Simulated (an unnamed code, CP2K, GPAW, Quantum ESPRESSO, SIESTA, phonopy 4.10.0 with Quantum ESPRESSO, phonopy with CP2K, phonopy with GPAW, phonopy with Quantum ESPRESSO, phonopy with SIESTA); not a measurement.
## ScB (Pm-3m): phonons from several programs

Aim: the phonons of ScB (Pm-3m) from the forces of several programs and bases.

Method: DFT LDA, scalar-relativistic, plane waves, JTH PAW pseudopotentials (first level), in Quantum ESPRESSO 7.5.

The structure was built from a prototype and need not be the compound's stable phase.

### 1. The structure

It takes space group Pm-3m (No. 221, cubic). The conventional cell has a = 3.232 Å, b = 3.232 Å, c = 3.232 Å, α = 90.00°, β = 90.00°, γ = 90.00°. Nearest to Sc lie 8 B at 2.80 Å. Nearest to B lie 8 Sc at 2.80 Å. Farther neighbours are not listed.

Structure file:

```cif
data_structure
_symmetry_space_group_name_H-M 'Pm-3m'
_symmetry_Int_Tables_number 221
_cell_length_a 3.2316
_cell_length_b 3.2316
_cell_length_c 3.2316
_cell_angle_alpha 90.000
_cell_angle_beta 90.000
_cell_angle_gamma 90.000
_cell_volume 33.75
loop_
_atom_site_label
_atom_site_type_symbol
_atom_site_symmetry_multiplicity
_atom_site_Wyckoff_symbol
_atom_site_fract_x
_atom_site_fract_y
_atom_site_fract_z
_atom_site_occupancy
Sc1 Sc 1 b 0.50000 0.50000 0.50000 1
B1 B 1 a 0.00000 0.00000 0.00000 1
```

### 2. A first look

A cheap run with smearing and empty bands tells whether the crystal has a gap, which sets the smearing width and the k meshes later on.

This step: DFT LDA, scalar-relativistic, plane waves, PAW; PAW set soft_1 (unnamed code).

Input file input.yaml:

```yaml
crystal:
  lattice:
    - [3.23161, 0.0, 0.0]
    - [0.0, 3.23161, 0.0]
    - [0.0, 0.0, 3.23161]
  atoms:
    - { symbol: Sc, position: [0.5, 0.5, 0.5] }
    - { symbol: B, position: [0.0, 0.0, 0.0] }
kpoints:
  mp_grid: { grid: [6, 6, 6] }
hamiltonian:
  xc: lda
  pseudopotentials: { kind: paw, paw: { folder: soft_1 }, xc_functional: pbe }
scf:
  occupations: { method: gaussian, width: 0.1 }
output:
  forces: true
  stress: true
  eigenvalues: true
```

Started as:

```console
$ dft run input.yaml --threads 4 --pin off --max-ram 9216MiB --backend cpu --events-out ev --progress --plain --runs-dir out
```

Numbers of over 12 decimals in the logs are rounded to 6 here.

What it wrote:

```text
Engine: dft, x86_64-unknown-linux-gnu
Pseudopotentials: kind: paw
Pseudopotential: Sc, paw, valence charge 11, recommended cutoff 420 eV (normal), soft_1/Sc.paw
Pseudopotential: B, paw, valence charge 3, recommended cutoff 420 eV (normal), soft_1/B.paw
Functional definition: SPW92
  exchange = slater_x
  correlation = pw_c
Crystal: 2 atoms, lattice volume = 33.749 Å³
Basis set: ecut = 420 eV, 691 PW (Γ)
Bands: 11, of which v1, the nominal top of the filled ones, is band 7 counted from 1 (6 counted from 0)
Symmetry: 48 space group operations
Space group: Pm-3m (ITA 221), of the structure as read, at distance tolerance 3.2e-5 Å
k-points: 20 of 216
Non-local potential: Sc, projectors of the file, l = 0: 3, l = 1: 2, l = 2: 3, l = 3: 1
Non-local potential: B, projectors of the file, l = 0: 2, l = 1: 2, l = 2: 1
PAW form: soft (Blöchl's): semilocal exchange-correlation on the pseudo side does not see the compensation charge
[...]
E_ewald      = -939.691253
  E_core_change = 0.350757  (= ΣΔE_core)
  E_smearing   = -0.007940  (= −TS)
  E_closure    = -0.000000  (closes the sum)
  Σ components = -2237.952768   (vs F -2237.952768, Δ=0.00e0)
--- Forces (eV/Å), atoms counted from 1 ---
  atom   1  Sc     0.00000000    -0.00000000     0.00000000
  atom   2  B     -0.00000000     0.00000000    -0.00000000
  max |Σ_I F_I| component: 2.92e-29 eV/Å
--- Stress (GPa, compression-positive) ---
      -24.094203       0.000000       0.000000
       -0.000000     -24.094203       0.000000
        0.000000       0.000000     -24.094203
  P = ⅓ Tr σ = -24.0942 GPa (-240.942 kbar)
--- Band table (eV; the first three rows and the last of 20) ---
  k-point 0: bands = [... 3 lower, -19.6792, -0.1678, 8.1122, 8.1122, 10.5408, 10.5408, 10.5408, 11.3421]
  k-point 1: bands = [... 3 lower, -19.6735, 0.2056, 7.4329, 8.2520, 9.7641, 9.7641, 10.4695, 11.3793]
  k-point 2: bands = [... 3 lower, -19.6620, 1.2284, 5.5315, 8.5582, 9.0174, 9.0174, 11.3683, 11.4549]
  k-point 19: bands = [... 3 lower, -19.8580, 5.4526, 5.6498, 5.6498, 5.6498, 12.2253, 12.2253, 13.7187]
[key lines of the parts left out:]
SCF converged after 7 iterations
Free energy (F): -2237.952768 eV
Fermi energy:    8.264618 eV
```

It took 0.96 s on 4 threads of AMD EPYC 9R45, shared host; peak memory 0.33 GiB; 1.2 s of CPU time.

Numbers from this step:

```
pressure          : -24.09 GPa
volume per atom   : 16.87 Å³
gap on the k-mesh : 0 eV
```

No gap opens on this mesh, so smearing is kept; the start stands at -24 GPa.

### 3. Relaxing the cell, Quantum ESPRESSO LDA

A level has its own equilibrium cell, which is sought here; levels that aren't relaxed below take the first one's cell. Plane waves with JTH PAW potentials: the basis doesn't move with the atoms and converges with the cutoff.

This step: DFT LDA, scalar-relativistic, plane waves, JTH PAW pseudopotentials (Quantum ESPRESSO 7.5).

Input file relax.py:

```python
import os
import numpy as np
from ase.io import read, write
from ase.calculators.espresso import Espresso, EspressoProfile
from ase.constraints import FixSymmetry
from ase.optimize import BFGS
from ase.filters import FrechetCellFilter

def calculator(label):
    return Espresso(profile=EspressoProfile(command='mpirun -n 4 pw.x -nk 4', pseudo_dir=os.path.abspath('pseudo')), directory=label,
                    pseudopotentials={'Sc': 'Sc.upf', 'B': 'B.upf'}, kpts=(14, 14, 14),
                    input_data=dict(ecutwfc=54.0, ecutrho=270.0, occupations='smearing', smearing='fd', degauss=0.00735, conv_thr=1e-10,
                                    mixing_beta=0.7, electron_maxstep=200, tprnfor=True, tstress=True))

atoms = read('POSCAR')
atoms.set_constraint(FixSymmetry(atoms, symprec=1e-3))
atoms.calc = calculator('relax')
opt = BFGS(FrechetCellFilter(atoms), trajectory='relax.traj')
if not opt.run(fmax=0.002, steps=80):
    raise RuntimeError('relaxation not converged')
print('cell', atoms.cell.cellpar().round(4), 'volume per atom', round(atoms.get_volume() / len(atoms), 4))
```

Input file POSCAR:

```
Sc B 
 1.0000000000000000
     3.2316099999999999    0.0000000000000000    0.0000000000000000
     0.0000000000000000    3.2316099999999999    0.0000000000000000
     0.0000000000000000    0.0000000000000000    3.2316099999999999
 Sc  B  
   1   1
Direct
  0.5000000000000000  0.5000000000000000  0.5000000000000000
  0.0000000000000000  0.0000000000000000  0.0000000000000000
```

Started as:

```console
$ python relax.py
```

What it wrote:

```text
[clock times left out]
Step          Energy          fmax
BFGS:    0    -2236.172733        2.504291
BFGS:    1    -2236.425065        2.200705
BFGS:    2    -2237.051857        0.365643
BFGS:    3    -2237.063323        0.101406
BFGS:    4    -2237.064198        0.002632
BFGS:    5    -2237.064197        0.000135
cell [ 2.9042  2.9042  2.9042 90.     90.     90.    ] volume per atom 12.2478
```

Relaxation path:

```
step  energy less that of the first step (eV)  volume (Å³)
   1                                   0.0000        33.75
   2                                  -0.2523        31.99
   3                                  -0.8791        23.70
   4                                  -0.8906        24.73
   5                                  -0.8915        24.50
   6                                  -0.8915        24.50
```

```
conventional cell, symmetrised  before  after   change
                         a (Å)   3.232  2.904  -10.1 %
                         b (Å)   3.232  2.904  -10.1 %
                         c (Å)   3.232  2.904  -10.1 %
              volume (Å³/atom)   16.87  12.25  -27.4 %
```

The relaxed structure:

```
CELL_PARAMETERS angstrom
2.90422 0.00000 0.00000
0.00000 2.90422 0.00000
0.00000 0.00000 2.90422
ATOMIC_POSITIONS crystal
Sc 0.50000 0.50000 0.50000
B 0.00000 0.00000 0.00000
```

Numbers from this step:

| Quantity | Value |
| --- | --- |
| volume per atom | 12.25 Å³ |

The cutoff is raised for this step, since the stress converges more slowly than the forces and a low one would shrink the cell.

### 4. Forces on displaced supercells, Quantum ESPRESSO LDA (own cell)

Moving one atom of a 2×2×2 supercell by 0.02 Å and reading all forces gives a row of force constants; symmetry keeps the number of cells small.

Input file forces.py:

```python
import os
import numpy as np
from ase.io import read, write
from ase.calculators.espresso import Espresso, EspressoProfile
from glob import glob

def calculator(label):
    return Espresso(profile=EspressoProfile(command='mpirun -n 4 pw.x -nk 4', pseudo_dir=os.path.abspath('pseudo')), directory=label,
                    pseudopotentials={'Sc': 'Sc.upf', 'B': 'B.upf'}, kpts=(6, 6, 6),
                    input_data=dict(ecutwfc=40.0, ecutrho=200.0, occupations='smearing', smearing='fd', degauss=0.00735, conv_thr=1e-10,
                                    mixing_beta=0.7, electron_maxstep=200, tprnfor=True, tstress=False))

forces = []
for name in sorted(glob('POSCAR-*')):
    atoms = read(name, format='vasp')
    atoms.calc = calculator(name.replace('POSCAR', 'disp'))
    forces.append(atoms.get_forces())
    print(name, 'energy', round(atoms.get_potential_energy(), 6), 'eV  largest force', round(float(abs(forces[-1]).max()), 5), 'eV/A', flush=True)
np.save('forces.npy', np.array(forces))
```

Input file POSCAR:

```
Sc B 
 1.0000000000000000
     2.9042186999999990    0.0000000000000000    0.0000000000000000
     0.0000000000000000    2.9042186999999990    0.0000000000000000
     0.0000000000000000    0.0000000000000000    2.9042186999999990
 Sc  B  
   1   1
Direct
  0.5000000000000000  0.5000000000000000  0.5000000000000000
  0.0000000000000000  0.0000000000000000  0.0000000000000000
```

Input file displace.py:

```python
import phonopy
from phonopy.interface.calculator import read_crystal_structure, write_supercells_with_displacements

cell, info = read_crystal_structure('POSCAR', interface_mode='vasp')
ph = phonopy.Phonopy(cell, supercell_matrix=[2, 2, 2], primitive_matrix='P')
ph.generate_displacements(distance=0.02)
write_supercells_with_displacements('vasp', ph.supercell, ph.supercells_with_displacements)
ph.save('phonopy_disp.yaml')
print(len(ph.supercells_with_displacements), 'displaced supercells of', len(ph.supercell), 'atoms')
```

Started as:

```console
$ python displace.py
$ python forces.py
```

What it wrote:

```text
POSCAR-001 energy -17896.457798 eV  largest force 0.21395 eV/A
POSCAR-002 energy -17896.458615 eV  largest force 0.13222 eV/A
```

The largest force components lie between 0.13 and 0.21 eV/Å. The forces are taken at 40 Ry, well under the cutoff of the relaxation, so they carry a larger basis error.

### 5. Force constants by phonopy, Quantum ESPRESSO LDA (own cell)

Forces over shifts give the constants, symmetry fills in the rest, and the drift of the forces is removed so that the acoustic modes vanish at Γ. Only wavevectors that fit the supercell are exact.

Input file phonons.py:

```python
import numpy as np
import phonopy

ph = phonopy.load('phonopy_disp.yaml', produce_fc=False, is_nac=False)
f = np.load('forces.npy')
ph.forces = f - f.mean(axis=1, keepdims=True)
ph.produce_force_constants()
ph.symmetrize_force_constants()
ph.run_mesh([2, 2, 2], is_gamma_center=True)
for q, w, x in zip(ph.mesh.qpoints, ph.mesh.weights, ph.mesh.frequencies):
    print('q', np.round(q, 4), 'weight', w, 'THz', np.round(x, 3))
ph.run_mesh([15, 15, 15], is_gamma_center=True)
ph.run_thermal_properties(temperatures=[100, 300], cutoff_frequency=0.05)
for t, F, S, C in zip(*ph.thermal_properties.thermal_properties):
    print(f'T {t:.0f} K  F {F:.3f} kJ/mol  S {S:.3f} J/K/mol  Cv {C:.3f} J/K/mol')
```

Started as:

```console
$ python phonons.py
```

What it wrote:

```text
q [0. 0. 0.] weight 1 THz [-0.     0.     0.    10.832 10.832 10.832]
q [-0.5  0.   0. ] weight 3 THz [ 5.281  5.281 10.357 10.519 10.519 13.624]
q [-0.5 -0.5  0. ] weight 3 THz [ 2.624  3.576  3.576 11.765 15.936 15.936]
q [-0.5 -0.5 -0.5] weight 1 THz [ 9.358  9.358  9.358 14.397 14.397 14.397]
T 100 K  F 10.819 kJ/mol  S 9.070 J/K/mol  Cv 16.919 J/K/mol
T 300 K  F 5.622 kJ/mol  S 41.489 J/K/mol  Cv 40.780 J/K/mol
```

Worked out from the results:

| Quantity | Value |
| --- | --- |
| share of modes beyond 3i cm⁻¹ on the dense interpolated mesh | 0 |
| lowest frequency on the path | 0 cm⁻¹ |
| highest optical zone-centre mode (no LO-TO term) | 361.3 cm⁻¹ |
| lowest optical zone-centre mode | 361.3 cm⁻¹ |
| lowest mode on the q mesh (acoustic ones at the zone centre apart) | 87.54 cm⁻¹ |

No LO-TO term; unit eigenvectors of the mass-weighted matrix. Modes at Γ, with each element's share of the kinetic energy:

```
mode  frequency (cm⁻¹)  symmetry  Sc %  B %
   1               0.0       T1u    81   19
   2               0.0       T1u    81   19
   3               0.0       T1u    81   19
   4             361.3       T1u    19   81
   5             361.3       T1u    19   81
   6             361.3       T1u    19   81
```

Displacements in mode 6 (361.3 cm⁻¹), the largest set to 1:
```
Sc1 -0.24  0.00  0.00
B2   1.00  0.00  0.00
```

Frequencies (cm⁻¹) at each irreducible wavevector; negative means imaginary. Frequencies by wavevector:

```csv
q (fractions),star,mode 1,mode 2,mode 3,mode 4,mode 5,mode 6
0 0 0,1,0,0,0,361.3,361.3,361.3
-0.5 0 0,3,176.2,176.2,345.5,350.9,350.9,454.4
-0.5 -0.5 0,3,87.54,119.3,119.3,392.4,531.6,531.6
-0.5 -0.5 -0.5,1,312.2,312.2,312.2,480.2,480.2,480.2
```

Phonopy, no LO-TO term. Phonon branches along the path, in cm⁻¹:

```
    point  branch 1  branch 2  branch 3  branch 4  branch 5  branch 6
        Γ         0         0         0       361       361       361
  halfway       122       122       242       357       357       412
        X       176       176       346       351       351       454
  halfway       139       149       206       372       477       495
        M        88       119       119       392       532       532
  halfway       120       133       236       364       413       461
        Γ         0         0         0       361       361       361
  halfway       168       186       186       443       443       450
        R       312       312       312       480       480       480
  halfway       132       211       244       419       486       498
        X       176       176       346       351       351       454
jump to R       312       312       312       480       480       480
  halfway       226       226       229       438       512       512
        M        88       119       119       392       532       532
```

The phonon branches as a text plot (rows in cm⁻¹):

```
    521 |            ******                                  ****
    498 |           **    **              ****  ******     **
    476 |         **       **            ********   ***   **
    454 |      *** *        *           **       **   ****  *
    432 |    **              *         *           *         *
    410 |   *     *           *       **            ** *      **
    388 |  *     *  *******  * **    **               * *       *
    365 |*****    **       **********                  *
    343 |     ****                  **                  **
    321 |     *                                *        *
    299 |        *                          *** **        **
    277 |    *    *                        *    ***    *   *
    255 |                                   **   * **       *
    233 |   *      *         *            *       ** **      *
    210 |                   * *       *  * *      * ***
    188 |           *      *   *     * ** *            **     *
    166 |  *  ****** *    *            ***         *    **    *
    144 |    *     ***   *  *       *                  *       *
    122 |   *       **********  *     *             ***        **
    100 |             ****   **      *                          *
     78 | **                   *   **
     55 |*                      **
     33 | *                      * *
     11 |*                        *
         Γ      X      M          Γ            R        X|R     M
```

The phonon density of states has structure finer than the step of the table below, so its rows give means over 20 cm⁻¹, whole bins alone (the curve runs from -10 to 557 cm⁻¹). Peaks (cm⁻¹: height): B 125.4: 0.00495, 360.7: 0.0203, 424.8: 0.0129, 496.1: 0.0223; Sc 125.4: 0.0243, 214.5: 0.0171, 496.1: 0.00674.

Phonopy on the run's constants, 19x19x19 mesh, Gaussian sigma 4.0 cm-1. Table of phonon density of states by wavenumber; means over each step; values in 1/cm⁻¹/cell:

```csv
wavenumber (cm⁻¹),B,Sc
0,3.6e-6,1.7e-5
20,1.4e-5,6.3e-5
40,6.4e-5,2.6e-4
60,1.8e-4,7.6e-4
80,3.5e-4,0.00158
100,8.8e-4,0.00534
120,0.00369,0.0192
140,0.00358,0.0190
160,0.00272,0.0151
180,0.00245,0.0125
200,0.00336,0.0133
220,0.00344,0.0152
240,0.00188,0.00994
260,0.00122,0.00631
280,7.4e-4,0.00408
300,2.9e-4,0.00199
320,1.3e-4,3.6e-4
340,6.3e-4,1.1e-4
360,0.0161,0.00127
380,0.0173,0.00138
400,0.0138,0.00153
420,0.0110,0.00182
440,0.0109,0.00233
460,0.0134,0.00319
480,0.0160,0.00455
500,0.0186,0.00583
520,0.00694,0.00287
540,4.2e-4,2.0e-4
```

The lowest mode on the 2×2×2 mesh, acoustic ones at Γ apart, lies at 88 cm⁻¹.

### 6. Relaxing the cell, GPAW LDA

A level has its own equilibrium cell, which is sought here; levels that aren't relaxed below take the first one's cell. Plane waves don't move with the atoms and converge with the cutoff; the PAW setups add fixed atomic parts.

This step: DFT LDA, scalar-relativistic, plane waves, GPAW PAW setups (GPAW 26.7.0).

Input file relax.py:

```python
import os
import numpy as np
from ase.io import read, write
from gpaw import GPAW, PW, FermiDirac
from ase.constraints import FixSymmetry
from ase.optimize import BFGS
from ase.filters import FrechetCellFilter

def calculator(label):
    return GPAW(mode=PW(850), xc='LDA', kpts={'size': (14, 14, 14), 'gamma': True}, occupations=FermiDirac(0.1),
                convergence={'forces': 1e-4, 'density': 1e-7}, maxiter=200, txt=label + '.txt')

atoms = read('POSCAR')
atoms.set_constraint(FixSymmetry(atoms, symprec=1e-3))
atoms.calc = calculator('relax')
opt = BFGS(FrechetCellFilter(atoms), trajectory='relax.traj')
if not opt.run(fmax=0.002, steps=80):
    raise RuntimeError('relaxation not converged')
print('cell', atoms.cell.cellpar().round(4), 'volume per atom', round(atoms.get_volume() / len(atoms), 4))
```

POSCAR is that of step 4.

Started as:

```console
$ mpirun -n 4 gpaw python relax.py
```

What it wrote:

```text
[clock times left out]
Step          Energy          fmax
BFGS:    0      -12.776835        0.026221
BFGS:    1      -12.776849        0.020261
BFGS:    2      -12.776854        0.000062
cell [ 2.9018  2.9018  2.9018 90.     90.     90.    ] volume per atom 12.2176
cell [ 2.9018  2.9018  2.9018 90.     90.     90.    ] volume per atom 12.2176
cell [ 2.9018  2.9018  2.9018 90.     90.     90.    ] volume per atom 12.2176
cell [ 2.9018  2.9018  2.9018 90.     90.     90.    ] volume per atom 12.2176
```

Little changed from the start: no atom moved by 0.005 Å and no cell edge by 0.1 %.

Worked out from the results:

```yaml
volume_per_atom: 12.22 Å³
```

Its volume is 0.2 % below that of the first level. The cutoff is raised for this step, since the stress converges more slowly than the forces and a low one would shrink the cell.

### 7. Forces on displaced supercells, GPAW LDA (own cell)

Input file forces.py:

```python
import os
import numpy as np
from ase.io import read, write
from gpaw import GPAW, PW, FermiDirac
from glob import glob
from ase.parallel import parprint, world

def calculator(label):
    return GPAW(mode=PW(650), xc='LDA', kpts={'size': (6, 6, 6), 'gamma': True}, occupations=FermiDirac(0.1),
                convergence={'forces': 1e-4, 'density': 1e-7}, maxiter=200, txt=label + '.txt')

forces = []
for name in sorted(glob('POSCAR-*')):
    atoms = read(name, format='vasp')
    atoms.calc = calculator(name.replace('POSCAR', 'disp'))
    forces.append(atoms.get_forces())
    parprint(name, 'energy', round(atoms.get_potential_energy(), 6), 'eV  largest force', round(float(abs(forces[-1]).max()), 5), 'eV/A', flush=True)
if world.rank == 0:
    np.save('forces.npy', np.array(forces))
```

Input file POSCAR:

```
Sc B 
 1.0000000000000000
     2.9018265000000003    0.0000000000000000    0.0000000000000000
     0.0000000000000000    2.9018265000000003    0.0000000000000000
     0.0000000000000000    0.0000000000000000    2.9018265000000003
 Sc  B  
   1   1
Direct
  0.5000000000000000  0.5000000000000000  0.5000000000000000
  0.0000000000000000  0.0000000000000000  0.0000000000000000
```

displace.py is that of step 4.

Started as:

```console
$ python displace.py
$ mpirun -n 4 gpaw python forces.py
```

What it wrote:

```text
POSCAR-001 energy -102.066485 eV  largest force 0.21422 eV/A
POSCAR-002 energy -102.067309 eV  largest force 0.13241 eV/A
```

Numbers from this step:

* net force left over, by displaced cell: 1.00e-5, 0 eV/Å

The largest force components lie between 0.13 and 0.21 eV/Å. The forces are taken at 650 eV, well under the cutoff of the relaxation, so they carry a larger basis error.

[end of part 1 of 3]

[Host names and launcher messages were left out of these logs when they were recorded.]

[Logs are printed without paths, hosts, clocks, repeated set-up lines and the standing remarks that a program may print on its own settings, such as how far it seeks lower states.]

[Hosts, paths, dates, database ids (printed as entryN), source tags and the programs' standing remarks are cut or masked in the printed files.]
